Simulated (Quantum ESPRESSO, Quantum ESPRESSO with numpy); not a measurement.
# Calculated records

```
Band extrema and thermoelectric coefficients of InP (6H polytype, cell built by 
1.0
     4.13992    0.00000    0.00000
    -2.06996    3.58527    0.00000
     0.00000    0.00000   20.31618
In P
6 6
Direct
  0.00000 0.00000 0.99999
  0.33333 0.66667 0.16681
  0.66667 0.33333 0.33328
  0.00000 0.00000 0.49999
  0.66667 0.33333 0.66681
  0.33333 0.66667 0.83328
  0.00000 0.00000 0.12520
  0.33333 0.66667 0.29162
  0.66667 0.33333 0.45810
  0.00000 0.00000 0.62520
  0.66667 0.33333 0.79162
  0.33333 0.66667 0.95810
# method: DFT PBEsol, scalar-relativistic, plane waves, GBRV ultrasoft pseudopotentials
# program: Quantum ESPRESSO 7.5 and Quantum ESPRESSO with numpy post-processing
# settings of one run: cutoff 40 Ry, 9×9×2 k-mesh, fixed occupations, SCF threshold 1.00e-11 Ry
# cost: 6 runs, 49 min in all on 4 MPI ranks of Arm Neoverse V1, shared host (the runs of this entry)
# notes: Semilocal functionals usually give gaps that are too small, and light masses that are too light along with them. Spin–orbit coupling is left out, which can shift and split bands of the heavier elements. The cell was built by hand with ideal stacking and relaxed free-standing, without a substrate.
# gap: 0.620 eV, direct
# valence-band maximum: Γ
# conduction-band minimum: Γ
# electron masses (mₑ): 0.0494, 0.0506, 0.0506
# hole masses along [100], from the top branch down (mₑ): 1.05, 0.0483, 0.119
# hole masses along [001], from the top branch down (mₑ): 0.966, 0.966, 0.0442
# Seebeck coefficient at 300 K, p-type 1e19 cm⁻³ (x, y, z): 348, 348, 280 µV/K
```

[Launcher and loader lines and one remark on files are left out of these logs.]

[Logs are printed without paths, hosts, clocks, repeated set-up lines and the standing remarks that a program may print on its own settings, such as how far it seeks lower states.]

[Hosts, paths, dates, database ids (printed as entryN), source tags and the programs' standing remarks are cut or masked in the printed files.]
